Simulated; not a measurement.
## Random alloy of the diamond Si-C (dilute carbon) line, x = 0.0625 (64 atoms): a reference run and its variants

The cell holds 64 atoms: 4 C and 60 Si. Its edges and angles: a = 10.699 Å, b = 10.699 Å, c = 10.699 Å, α = 90.0°, β = 90.0°, γ = 90.0°. It derives from Si (diamond Si-C (dilute carbon)) and C, repeated 2×2×2. Diamond Si-C (dilute carbon): 64 atoms, 4 of 64 Si sites given to C at random, cell and internal coordinates interpolated linearly between the end members (Vegard's rule); not relaxed, displaced by a Gaussian of 0.02 Å. Lattice constants are starting values near those of PBE.

Geometry: as in the input.

Reference run: Kohn-Sham DFT, PBE, PAW (set soft_2), plane waves, cutoff 420 eV, Γ point, fixed occupations.

| Quantity | Value |
| --- | --- |
| r.m.s. force component | 0.7923 eV/Å |
| pressure | 2.82 GPa |
| gap (highest filled to lowest empty level) | 0.3223 eV |
| SCF cycles | 9 |
| time | 4.3 min on 4 threads of Arm Neoverse V2, shared host |

**Question.** The same geometry is run again with each of these changes. How far do the results move, and how long does each run take?
- functional LDA
- spin polarised
- functional RPBE
- support functions medium
- functional PBE0
- support functions low
- own harder PAW set (820 eV)

Differences are against the plane-wave reference (Kohn-Sham DFT, PBE, PAW (set soft_2), plane waves), whose r.m.s. force component is 0.792 eV/Å. Energies are set beside the reference only for runs with its functional, potentials and electron count. Times are for 4 threads of Arm Neoverse V2, shared host. The reference's time includes Bader charges and grids, which some other runs skip.

```tsv
run	Δ force, r.m.s. (meV/Å)	share of r.m.s. force (%)	Δ energy (meV/atom)	Δ pressure (GPa)	Δ gap (eV)	cycles	time	host memory (GiB)
reference	-	-	-	-	-	9	4.3 min	1.0
functional LDA	20.5	2.58	-	-3.82	-0.0808	9	7.5 s	0.93
spin polarised §	0.009	0.0011	0	0	0	11	9.5 s	1.2
functional RPBE	10.2	1.29	-	1.75	0.0509	10	8.5 s	1.0
support functions medium	0.255	0.0322	-0.475	8.0e-4	2.0e-4	11	65 s	1.7
functional PBE0	66.2	8.35	-	-1.92	1.29	26	2.3 min	2.5
support functions low	0.251	0.0317	-0.475	0.001	3.0e-4	10	59 s	1.7
own harder PAW set (820 eV)	1.05	0.133	-	-0.0071	0.0023	12	25 s	2.3
```

§ No starting moments were typed, so this run doesn't test for magnetism.

Among the changes of functional, dispersion, potentials or spin set against this reference that can be judged, functional PBE0 moves the forces most, by 66 meV/Å r.m.s. (8.4 %). Left aside here: spin polarised (0.009 meV/Å). Among numerical settings the force difference runs from 0.25 meV/Å (support functions low) to 0.26 meV/Å (support functions medium). Differences between support functions and plane waves include what basis error the plane-wave run still has. The gap changes by +1.29 eV with PBE0. 

[Logs are printed without paths, hosts, clocks, repeated set-up lines and the standing remarks that a program may print on its own settings, such as how far it seeks lower states.]

[Hosts, paths, dates, database ids (printed as entryN), source tags and the programs' standing remarks are cut or masked in the printed files.]
